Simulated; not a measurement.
# Ni wire along [110], 4 atoms a period: bands by functional and under strain, part 2 of 3

Aim: is the Ni wire along [110], 4 atoms a period a metal or a semiconductor?

DFT PBE, plane waves, PAW; relaxation of a wire's period (the session's first sound run).

So far. Step 2 (Relaxing the period): The cell's length comes to 2.339 Å with an absolute moment of 3.50 μB a cell.

## Step 3: The wire at its relaxed period

This step: DFT PBE, plane waves, PAW; channels and complex bands of a perfect wire.

At the relaxed period the Bloch states of the perfect wire are found at each energy: those that move forward count the open channels, and those that decay describe how a disturbance dies away inside the wire itself. An energy step of 0.035 eV is under the 0.039 eV that the program asks for its thermal average at 300 K.

File input.yaml:

```yaml
crystal:
  lattice:
    - [8.56, 0.0, 0.0]
    - [0.0, 10.534, 0.0]
    - [0.0, 0.0, 2.3389015288]
  atoms:
    - { symbol: Ni, position: [0.399788396, 0.662240029, 0.0], spin: 0.81 }
    - { symbol: Ni, position: [0.395407389, 0.443250152, 0.0], spin: 0.8 }
    - { symbol: Ni, position: [0.600211604, 0.337714765, 0.5], spin: 0.81 }
    - { symbol: Ni, position: [0.604592611, 0.556704642, 0.5], spin: 0.8 }
magnetization:
  spin_polarized: true
kpoints:
  mp_grid: { grid: [1, 1, 35] }
  band_path: { path: ["Γ", Z], npoints: 50 }
scf:
  occupations: { method: fermi_dirac, width: 0.05 }
hamiltonian:
  xc: pbe
output:
  transmission:
    e_range: [-2, 2]
    de: 0.035
    kmesh: [1, 1]
    reduced_basis: true
    leads: [[0, 0]]
  dos: { e_range: [-5, 4] }
  write_potential: true
  write_density: true
  volumetric_format: npy
  elf: true
```

Command:

```
dft run input.yaml --threads 8 --pin off --max-ram 16384MiB --backend cpu --events-out ev --progress --plain --runs-dir out
```

Numbers of over 12 decimals in the logs are rounded to 6 here.

The log of the run:

```text
[...]
Crystal: 4 atoms, lattice volume = 210.901 Å³
Basis set: ecut = 420 eV, 4089 PW (Γ)
Bands: 46, of which v1, the nominal top of the filled ones, is band 36 counted from 1 (35 counted from 0)
Symmetry: 4 space group operations
[...]
k-points: 18 of 35
[...]
Starting moments: Σ|m| = 3.22 μB on 4 of 4 sites
[...]
SCF iter   1: F=—  HF=-23348.391144 eV  |F-HF|=—  |Δ(HF+E_count)|=         —  Δρ=2.81e-2 (↑2.81e-2 ↓1.67e-2)  dr2=7.13e0  dr2_m=4.48e-1  M=3.586 μB ∫|m|=3.753 μB  β_m=0.30  ethr=3.10e-3  ⟨swp⟩=8.9  Hψ=8029  notcnv=0  defer=14
[...]
SCF iter  14: F=-23353.283418 eV  HF=-23353.283418 eV  |F-HF|=1.64e-8  |Δ(HF+E_count)|=   1.22e-8  Δρ=2.79e-6 (↑6.77e-7 ↓2.79e-6)  dr2=1.76e-8  dr2_m=2.58e-9  M=3.102 μB ∫|m|=3.473 μB  ethr=4.47e-11  ⟨swp⟩=10.8  Hψ=6848  notcnv=0
SCF 1 converged in 14 iterations: F = -23353.283418 eV  dr2 = 1.76e-8
[...]
transmission: 6 of 36 steps passed
transmission: 9 of 36 steps passed
[...]
transmission: 36 of 36 steps passed
WARN: The output density's exchange-correlation potential varies sharply where the density is thin. Do not read a vacuum level from v_tot or v_xc, or from such a field of the output density. On a cell that repeats whose density bears no net charge and no dipole along the vacuum's axis use v_es (v_loc + v_h of the components); under efield.dipole_correction with no amplitude use v_es + v_field, which holds any externa [...]
NSCF: frozen V_eff on 51 k-points
SCF converged after 14 iterations
Magnetization: 3.1021 μB (37.5511 up, 34.4489 down)
Absolute magnetization: 3.4758 μB (∫|ρ↑−ρ↓|, with the PAW one-centre terms)
[...]
Per-site moments (μB) at R_I (Å): [(0.808314, 0.951697), (0.794002, 0.951697), (0.808314, 0.951697), (0.794002, 0.951697)]
Free energy (F): -23353.283418 eV
[...]
Internal energy: -23353.210794 eV  (E = F + TS)
E sigma→0 (E₀):  -23353.247106 eV
Entropy (-TS):   -0.072624 eV (-18.156 meV/atom)
Fermi energy:    0.275009 eV
[...]
--- Band table (eV; the first three rows and the last of 36) ---
  k-point 0 ↑: bands = [... 32 lower, -0.6182, -0.5691, -0.4705, -0.3669, -0.2726, -0.2667, -0.2147, 0.6010, ... 6 higher]
  k-point 1 ↑: bands = [... 32 lower, -0.6256, -0.5920, -0.4901, -0.3819, -0.2994, -0.2494, -0.2004, 0.6431, ... 6 higher]
  k-point 2 ↑: bands = [... 32 lower, -0.6727, -0.6557, -0.4878, -0.4244, -0.3360, -0.3355, -0.0814, 0.7554, ... 6 higher]
  k-point 17 ↓: bands = [... 32 lower, 0.2678, 0.2838, 0.7578, 0.7933, 2.3762, 2.8506, 4.5642, 5.0500, ... 6 higher]
--- Transmission ---
  basis      : 791 plane waves across, 3 finite elements along
  points     : 1, standing for a mesh of 1 x 1
  filling    : by the input's occupations and mesh, since the crystals that have channels conduct as metals do. If one of these is a semiconductor, that mesh has misplaced its level
  energies   : 115 from -2.000000 to 1.990000 eV about the Fermi level, 0.035000 eV apart; the leads are filled to 0.000000 eV, and channels, transmission and decay are at -0.005000 eV
  crystal 0  : Ni4, at the sites [0, 0], period 2.3389 Å: whole cells are its period
    offset         : up to 0.0000 Å between an atom of the period and one for which it stands
    filled         : 1.5 meV over the level at which it is neutral
    channels       : 3.000000e0 up, 8.000000e0 down
    conductance    : 4.1628e14 S/m² at 300 K; may be off by some 0.1 % by where its bands' edges are placed, 0.1 % from the distance to neutral
```

It took 84 s on 8 threads of Intel Xeon 6975P-C (Granite Rapids), shared host; peak memory 2.4 GiB.

This step gave:

```
energy at zero smearing                                   : -23353.2471 eV
total moment                                              : 3.102 μB
absolute moment                                           : 3.476 μB
channels at the energy nearest the Fermi level, spin up   : 3
channels at the energy nearest the Fermi level, spin down : 8
conductance of the lead as this run defines it            : 4.845 G₀
band gap                                                  : 0 eV
```

Table of open channels of the lead by energy, zero at the Fermi level:

| energy (eV) | spin up | spin down |
| --- | --- | --- |
| -2.00 | 4 | 3 |
| -1.90 | 4 | 2 |
| -1.79 | 4 | 4 |
| -1.69 | 4 | 4 |
| -1.58 | 6 | 6 |
| -1.48 | 6 | 6 |
| -1.37 | 9 | 3 |
| -1.23 | 7 | 5 |
| -1.12 | 7 | 4 |
| -1.02 | 8 | 4 |
| -0.92 | 10 | 4 |
| -0.81 | 4 | 9 |
| -0.70 | 7 | 7 |
| -0.60 | 6 | 8 |
| -0.49 | 6 | 8 |
| -0.39 | 3 | 7 |
| -0.28 | 3 | 8 |
| -0.18 | 3 | 7 |
| -0.07 | 3 | 6 |
| -0.01 | 3 | 8 |
| 0.07 | 3 | 6 |
| 0.17 | 3 | 6 |
| 0.28 | 3 | 5 |
| 0.38 | 4 | 5 |
| 0.48 | 4 | 5 |
| 0.59 | 4 | 3 |
| 0.69 | 4 | 4 |
| 0.80 | 4 | 4 |
| 0.91 | 4 | 4 |
| 1.01 | 4 | 4 |
| 1.11 | 4 | 4 |
| 1.22 | 4 | 4 |
| 1.36 | 4 | 4 |
| 1.47 | 4 | 4 |
| 1.57 | 5 | 4 |
| 1.68 | 5 | 5 |
| 1.78 | 5 | 5 |
| 1.89 | 5 | 5 |
| 1.99 | 5 | 5 |

Spin up; the slowest values at each energy, most degenerate partners merged, listed up to 1.5 1/Å. Im kz of the slowest decaying states against energy, zero at the Fermi level:

| energy (eV) | decay 1 (Å⁻¹) | decay 2 (Å⁻¹) | decay 3 (Å⁻¹) | decay 4 (Å⁻¹) |
| --- | --- | --- | --- | --- |
| -2.000 | 0.0485 | 0.0938 | 0.102 | 0.355 |
| -1.790 | 0.0654 | 0.138 | 0.308 | 0.309 |
| -1.615 | 0.0794 | 0.0849 | 0.215 | 0.306 |
| -1.405 | 0.128 | 0.198 | 0.227 | 0.305 |
| -1.195 | 0.0613 | 0.136 | 0.160 | 0.186 |
| -0.985 | 0.0096 | 0.118 | 0.165 | 0.192 |
| -0.810 | 0.0777 | 0.0844 | 0.0917 | 0.124 |
| -0.600 | 0.0777 | 0.124 | 0.228 | 0.435 |
| -0.390 | 0.108 | 0.117 | 0.239 | 0.257 |
| -0.215 | 0.167 | 0.257 | 0.287 | 0.303 |
| -0.005 | 0.170 | 0.301 | 0.345 | 0.358 |
| 0.205 | 0.120 | 0.304 | 0.369 | 0.397 |
| 0.415 | 0.298 | 0.381 | 0.400 | 0.497 |
| 0.590 | 0.287 | 0.385 | 0.396 | 0.543 |
| 0.800 | 0.265 | 0.384 | 0.384 | 0.592 |
| 1.010 | 0.232 | 0.364 | 0.377 | 0.637 |
| 1.185 | 0.191 | 0.342 | 0.366 | 0.672 |
| 1.395 | 0.112 | 0.307 | 0.348 | 0.711 |
| 1.605 | 0.260 | 0.323 | 0.729 | 0.748 |
| 1.815 | 0.193 | 0.291 | 0.72 | 0.783 |

Spin down; the slowest values at each energy, most degenerate partners merged, listed up to 1.5 1/Å. Table of Im kz of the slowest decaying states by energy, zero at the Fermi level:

| energy (eV) | decay 1 (Å⁻¹) | decay 2 (Å⁻¹) | decay 3 (Å⁻¹) | decay 4 (Å⁻¹) |
| --- | --- | --- | --- | --- |
| -2.000 | 0.182 | 0.206 | 0.224 | 0.325 |
| -1.790 | 0.107 | 0.143 | 0.248 | 0.442 |
| -1.615 | 0.0420 | 0.133 | 0.227 | 0.403 |
| -1.405 | 0.0752 | 0.0761 | 0.130 | 0.132 |
| -1.195 | 0.112 | 0.177 | 0.306 | 0.352 |
| -0.985 | 0.122 | 0.151 | 0.285 | 0.310 |
| -0.810 | 0.0884 | 0.312 | 0.391 | 0.394 |
| -0.600 | 0.129 | 0.183 | 0.223 | 0.258 |
| -0.390 | 0.0131 | 0.0731 | 0.127 | 0.129 |
| -0.215 | 0.0947 | 0.190 | 0.205 | 0.221 |
| -0.005 | 0.137 | 0.147 | 0.303 | 0.465 |
| 0.205 | 0.0360 | 0.137 | 0.234 | 0.437 |
| 0.415 | 0.182 | 0.209 | 0.508 | 0.549 |
| 0.590 | 0.0315 | 0.148 | 0.197 | 0.203 |
| 0.800 | 0.207 | 0.262 | 0.285 | 0.295 |
| 1.010 | 0.198 | 0.290 | 0.294 | 0.385 |
| 1.185 | 0.178 | 0.291 | 0.301 | 0.444 |
| 1.395 | 0.131 | 0.275 | 0.302 | 0.504 |
| 1.605 | 0.246 | 0.293 | 0.556 | 0.683 |
| 1.815 | 0.200 | 0.276 | 0.603 | 0.686 |

The electronic bands at the labelled points (eV, zero at the Fermi level):

| point | up 37 | up 38 | up 39 | up 40 | down 33 | down 34 | down 35 | down 36 |
| --- | --- | --- | --- | --- | --- | --- | --- | --- |
| Γ | -0.55 | -0.54 | -0.49 | 0.33 | -0.23 | -0.08 | 0.09 | 0.12 |
| halfway | -0.73 | -0.10 | 1.13 | 2.15 | -0.41 | -0.38 | -0.18 | 0.04 |
| Z | 2.10 | 2.10 | 4.39 | 4.39 | 0.00 | 0.00 | 0.51 | 0.51 |

Spin density in the cb plane at fractional x = 0.395, with atoms of Ni within 0.2 Å of it.

Ten even steps from '_' (0.0 e/Å³) to '@' (2.4 e/Å³), each cell a mean:
```
________________________
________________________
________________________
________________________
________________________
________________________
....__________________..
@@**::______________::**
##++::______________::++
________________________
________________________
________________________
##++..______________..++
@@##::______________::##
....__________________..
________________________
________________________
________________________
________________________
________________________
________________________
________________________
________________________
________________________
```
Columns run along c (2.3 Å), rows up along b (10.5 Å). Atoms in or near the plane, at fractional coordinates: Ni at (0.00, 0.66), Ni at (0.00, 0.44).

Valence density in the cb plane at fractional x = 0.395, with atoms of Ni within 0.2 Å of it. It is the smooth field of the valence electrons, not physical close to the nuclei.

Values in e/Å³, 24 rows by 12 columns, each cell a mean:
```
 0  0  0  0  0  0  0  0  0  0  0  0
 0  0  0  0  0  0  0  0  0  0  0  0
 0  0  0  0  0  0  0  0  0  0  0  0
 0  0  0  0  0  0  0  0  0  0  0  0
 0  0  0  0  0  0  0  0  0  0  0  0
 0  0  0  0  0  0  0  0  0  0  0  0
 6  5  2  1  0  0  0  0  0  1  2  5
42 30 12  3  1  0  0  0  1  3 12 30
32 23  9  3  1  0  0  0  1  3  9 23
 3  2  1  1  0  0  0  0  0  1  1  2
 0  0  0  0  0  0  0  0  0  0  0  0
 3  2  1  1  0  0  0  0  0  1  1  2
32 23  9  3  1  0  0  0  1  3  9 23
44 31 12  4  1  0  0  0  1  4 12 31
 6  4  2  1  0  0  0  0  0  1  2  4
 0  0  0  0  0  0  0  0  0  0  0  0
 0  0  0  0  0  0  0  0  0  0  0  0
 0  0  0  0  0  0  0  0  0  0  0  0
 0  0  0  0  0  0  0  0  0  0  0  0
 0  0  0  0  0  0  0  0  0  0  0  0
 0  0  0  0  0  0  0  0  0  0  0  0
 0  0  0  0  0  0  0  0  0  0  0  0
 0  0  0  0  0  0  0  0  0  0  0  0
 0  0  0  0  0  0  0  0  0  0  0  0
```
Columns run along c (2.3 Å), rows up along b (10.5 Å). Atoms in or near the plane, at fractional coordinates: Ni at (0.00, 0.66), Ni at (0.00, 0.44).

ELF of down spins in the cb plane at fractional x = 0.395, with atoms of Ni within 0.2 Å of it. It is the smooth field of the valence electrons, not physical close to the nuclei.

Values, 24 rows by 12 columns, each cell a mean:
```
0.00 0.00 0.00 0.00 0.00 0.00 0.00 0.00 0.00 0.00 0.00 0.00
0.01 0.01 0.01 0.01 0.02 0.02 0.02 0.02 0.02 0.01 0.01 0.01
0.02 0.03 0.03 0.05 0.07 0.09 0.09 0.09 0.07 0.05 0.03 0.03
0.05 0.05 0.07 0.10 0.15 0.20 0.23 0.20 0.15 0.10 0.07 0.05
0.06 0.07 0.09 0.15 0.24 0.34 0.39 0.34 0.24 0.15 0.09 0.07
0.08 0.09 0.11 0.16 0.27 0.39 0.46 0.39 0.27 0.16 0.11 0.09
0.30 0.28 0.25 0.22 0.23 0.32 0.40 0.32 0.23 0.22 0.25 0.28
0.64 0.57 0.43 0.30 0.22 0.24 0.31 0.24 0.22 0.30 0.43 0.57
0.56 0.51 0.39 0.26 0.18 0.21 0.27 0.21 0.18 0.26 0.39 0.51
0.24 0.23 0.21 0.18 0.18 0.23 0.28 0.23 0.18 0.18 0.21 0.23
0.28 0.27 0.27 0.26 0.28 0.29 0.29 0.29 0.28 0.26 0.27 0.27
0.27 0.25 0.22 0.19 0.19 0.24 0.29 0.24 0.19 0.19 0.22 0.25
0.56 0.51 0.39 0.27 0.20 0.22 0.28 0.22 0.20 0.27 0.39 0.51
0.65 0.58 0.43 0.30 0.22 0.23 0.28 0.23 0.22 0.30 0.43 0.58
0.30 0.28 0.24 0.20 0.20 0.27 0.34 0.27 0.20 0.20 0.24 0.28
0.12 0.13 0.15 0.19 0.27 0.35 0.38 0.35 0.27 0.19 0.15 0.13
0.17 0.18 0.21 0.25 0.29 0.32 0.33 0.32 0.29 0.25 0.21 0.18
0.19 0.19 0.20 0.21 0.22 0.22 0.23 0.22 0.22 0.21 0.20 0.19
0.13 0.13 0.13 0.13 0.13 0.12 0.12 0.12 0.13 0.13 0.13 0.13
0.07 0.06 0.06 0.06 0.06 0.06 0.06 0.06 0.06 0.06 0.06 0.06
0.03 0.03 0.03 0.02 0.02 0.02 0.02 0.02 0.02 0.02 0.03 0.03
0.01 0.01 0.01 0.01 0.01 0.01 0.01 0.01 0.01 0.01 0.01 0.01
0.00 0.00 0.00 0.00 0.00 0.00 0.00 0.00 0.00 0.00 0.00 0.00
0.00 0.00 0.00 0.00 0.00 0.00 0.00 0.00 0.00 0.00 0.00 0.00
```
Columns run along c (2.3 Å), rows up along b (10.5 Å). Atoms in or near the plane, at fractional coordinates: Ni at (0.00, 0.66), Ni at (0.00, 0.44).

By hand: the program gives 4.1628 × 10^14 S/m² over the cell's cross-section of 90.17 Å² = 9.017 × 10^-19 m², so one cell conducts 3.754 × 10^-4 S. Divided by G0 = 2e²/h = 7.748 × 10^-5 S this is 4.84 G0, a resistance of 2.66 kΩ.

At the computed energy nearest the Fermi level there are 3 spin-up and 8 spin-down channels, and the thermal average gives 4.84 G₀.

## Step 4: Another level of theory, level LDA, cutoff 420 eV

This step: DFT LDA, plane waves, PAW; bands of a perfect wire at the PBE geometry.

The atoms stay at the PBE geometry and the functional changes. At fixed atoms LDA and the gradient-corrected functionals usually give like bands; this run checks that. Against the first PBE run of this kind, the mesh along the wire has 26 points against 35.

input.yaml, the sections that differ from step 3:

```yaml
kpoints:
  mp_grid: { grid: [1, 1, 26] }
  band_path: { path: ["Γ", Z], npoints: 50 }
hamiltonian:
  xc: lda
# crystal, magnetization, scf: as in step 3
# output: removed
```

The log of the run:

```text
[...]
Crystal: 4 atoms, lattice volume = 210.901 Å³
Basis set: ecut = 420 eV, 4089 PW (Γ)
Bands: 46, of which v1, the nominal top of the filled ones, is band 36 counted from 1 (35 counted from 0)
Symmetry: 4 space group operations
[...]
k-points: 14 of 26
[...]
Starting moments: Σ|m| = 3.22 μB on 4 of 4 sites
[...]
SCF iter   1: F=—  HF=-23081.734659 eV  |F-HF|=—  |Δ(HF+E_count)|=         —  Δρ=2.29e-2 (↑2.29e-2 ↓1.87e-2)  dr2=6.92e0  dr2_m=4.06e-1  M=3.568 μB ∫|m|=3.713 μB  β_m=0.30  ethr=3.10e-3  ⟨swp⟩=8.9  Hψ=6455  notcnv=0  defer=11
[...]
SCF iter  12: F=-23086.470258 eV  HF=-23086.470258 eV  |F-HF|=3.72e-8  |Δ(HF+E_count)|=   1.93e-8  Δρ=2.62e-6 (↑2.21e-6 ↓2.62e-6)  dr2=3.93e-8  dr2_m=3.34e-10  M=3.048 μB ∫|m|=3.318 μB  ethr=9.51e-11  ⟨swp⟩=10.9  Hψ=4968  notcnv=0
SCF 1 converged in 12 iterations: F = -23086.470258 eV  dr2 = 3.93e-8
[...]
SCF converged after 12 iterations
Magnetization: 3.0483 μB (37.5241 up, 34.4759 down)
Absolute magnetization: 3.3197 μB (∫|ρ↑−ρ↓|, with the PAW one-centre terms)
[...]
Per-site moments (μB) at R_I (Å): [(0.782609, 0.951697), (0.775827, 0.951697), (0.782609, 0.951697), (0.775827, 0.951697)]
Free energy (F): -23086.470258 eV
[...]
Internal energy: -23086.390204 eV  (E = F + TS)
E sigma→0 (E₀):  -23086.430231 eV
Entropy (-TS):   -0.080054 eV (-20.013 meV/atom)
Fermi energy:    -0.113352 eV
[...]
--- Band table (eV; the first three rows and the last of 28) ---
  k-point 0 ↑: bands = [... 32 lower, -0.9530, -0.8734, -0.7932, -0.6828, -0.6002, -0.5592, -0.5161, 0.2966, ... 6 higher]
  k-point 1 ↑: bands = [... 32 lower, -0.9663, -0.9149, -0.8228, -0.7099, -0.6103, -0.5755, -0.4836, 0.3698, ... 6 higher]
  k-point 2 ↑: bands = [... 32 lower, -1.0232, -0.9965, -0.7921, -0.7835, -0.7065, -0.6633, -0.3043, 0.5543, ... 6 higher]
  k-point 13 ↓: bands = [... 32 lower, -0.1307, -0.1307, 0.3744, 0.3744, 2.3274, 2.3274, 4.5006, 4.5006, ... 6 higher]
```

It took 4.7 s on 8 threads; peak memory 0.94 GiB.

This step gave:

```
energy at zero smearing : -23086.4302 eV
total moment            : 3.048 μB
absolute moment         : 3.320 μB
```

The electronic bands at the labelled points (eV, zero at the Fermi level):

```csv
point,up 36,up 37,up 38,up 39,down 33,down 34,down 35,down 36
Γ,-0.57,-0.49,-0.45,-0.40,-0.21,-0.11,0.08,0.14
halfway,-0.82,-0.63,-0.03,1.18,-0.36,-0.35,-0.13,0.00
Z,-0.36,2.14,2.14,4.41,-0.02,-0.02,0.49,0.49
```

Bands cross the Fermi level, as under PBE at the relaxed period, with an absolute moment of 3.32 μB a cell.

## Step 5: Another level of theory, level PBEsol, cutoff 420 eV

This step: DFT PBEsol, plane waves, PAW; bands of a perfect wire at the PBE geometry.

The atoms stay at the PBE geometry and the functional changes. At fixed atoms LDA and the gradient-corrected functionals usually give like bands; this run checks that. Against the first PBE run of this kind, the mesh along the wire has 26 points against 35.

Edit input.yaml of step 4 so:

```diff
@@ -18,2 +18,2 @@
 hamiltonian:
-  xc: lda
+  xc: pbesol
```

The log of the run:

```text
[...]
Crystal: 4 atoms, lattice volume = 210.901 Å³
Basis set: ecut = 420 eV, 4089 PW (Γ)
Bands: 46, of which v1, the nominal top of the filled ones, is band 36 counted from 1 (35 counted from 0)
Symmetry: 4 space group operations
[...]
k-points: 14 of 26
[...]
Starting moments: Σ|m| = 3.22 μB on 4 of 4 sites
[...]
k-point 0 ↑: bands = [... 32 lower, -0.7253, -0.6663, -0.5756, -0.4703, -0.3705, -0.3587, -0.3105, 0.5219, ... 6 higher]
  k-point 1 ↑: bands = [... 32 lower, -0.7420, -0.7075, -0.6010, -0.4971, -0.4040, -0.3700, -0.2607, 0.5953, ... 6 higher]
  k-point 2 ↑: bands = [... 32 lower, -0.8147, -0.7997, -0.5703, -0.5679, -0.5018, -0.4597, -0.0781, 0.7809, ... 6 higher]
  k-point 13 ↓: bands = [... 32 lower, 0.1567, 0.1567, 0.6676, 0.6676, 2.5195, 2.5195, 4.6987, 4.6987, ... 6 higher]
[key lines of the parts left out:]
SCF converged after 13 iterations
Magnetization: 3.1206 μB (37.5603 up, 34.4397 down)
Free energy (F): -23213.386692 eV
Fermi energy:    0.163337 eV
```

The job ended after 3.9 s (8 threads; peak memory 0.94 GiB; 26 s of CPU time).

The electronic bands at the labelled points (eV, zero at the Fermi level):

```csv
point,up 37,up 38,up 39,up 40,down 33,down 34,down 35,down 36
Γ,-0.53,-0.52,-0.47,0.36,-0.22,-0.10,0.09,0.14
halfway,-0.71,-0.09,1.14,2.17,-0.38,-0.36,-0.15,0.02
Z,2.08,2.08,4.36,4.36,-0.01,-0.01,0.50,0.50
```

Bands cross the Fermi level, as under PBE at the relaxed period, with an absolute moment of 3.47 μB a cell.

## Step 6: Another level of theory, level r2SCAN, cutoff 500 eV

This step: DFT r2SCAN, plane waves, PAW; bands of a perfect wire at the PBE geometry.

The atoms stay at the PBE geometry and the functional changes. r2SCAN also reads the kinetic-energy density; it often gives larger moments and wider gaps than PBE, at a higher cost. Against the first PBE run of this kind, the cutoff is 500 eV against 420 and the mesh along the wire has 26 points against 35.

Edit input.yaml of step 5 so:

```diff
@@ -18,2 +18,2 @@
 hamiltonian:
-  xc: pbesol
+  xc: r2scan
```

The log of the run:

```text
[...]
Crystal: 4 atoms, lattice volume = 210.901 Å³
Basis set: ecut = 500 eV, 5365 PW (Γ), exchange–correlation on 256×320×72 points (64 copies of the dense FFT grid, shifted against one another)
Bands: 46, of which v1, the nominal top of the filled ones, is band 36 counted from 1 (35 counted from 0)
Symmetry: 4 space group operations
[...]
k-points: 14 of 26
[...]
k-point 0 ↑: bands = [... 32 lower, -0.9898, -0.7611, -0.6513, -0.6419, -0.5901, -0.5661, -0.4565, 0.4433, ... 6 higher]
  k-point 1 ↑: bands = [... 32 lower, -0.9838, -0.8092, -0.7377, -0.6802, -0.6173, -0.5111, -0.4304, 0.5219, ... 6 higher]
  k-point 2 ↑: bands = [... 32 lower, -1.0135, -0.9401, -0.7900, -0.7850, -0.6646, -0.6313, -0.2230, 0.7207, ... 6 higher]
  k-point 13 ↓: bands = [... 32 lower, 0.8520, 0.8520, 1.1112, 1.1112, 2.6907, 2.6907, 4.9273, 4.9273, ... 6 higher]
[key lines of the parts left out:]
SCF converged after 22 iterations
Magnetization: 3.6339 μB (37.8169 up, 34.1831 down)
Free energy (F): -23375.045173 eV
Fermi energy:    0.475220 eV
```

Wall time 12 s (8 threads); peak memory 1.4 GiB; 85 s of CPU time.

Bands cross the Fermi level, as under PBE at the relaxed period, with an absolute moment of 4.25 μB a cell.

[end of part 2 of 3]

[Logs are printed without paths, hosts, clocks, repeated set-up lines and the standing remarks that a program may print on its own settings, such as how far it seeks lower states.]

[Hosts, paths, dates, database ids (printed as entryN), source tags and the programs' standing remarks are cut or masked in the printed files.]
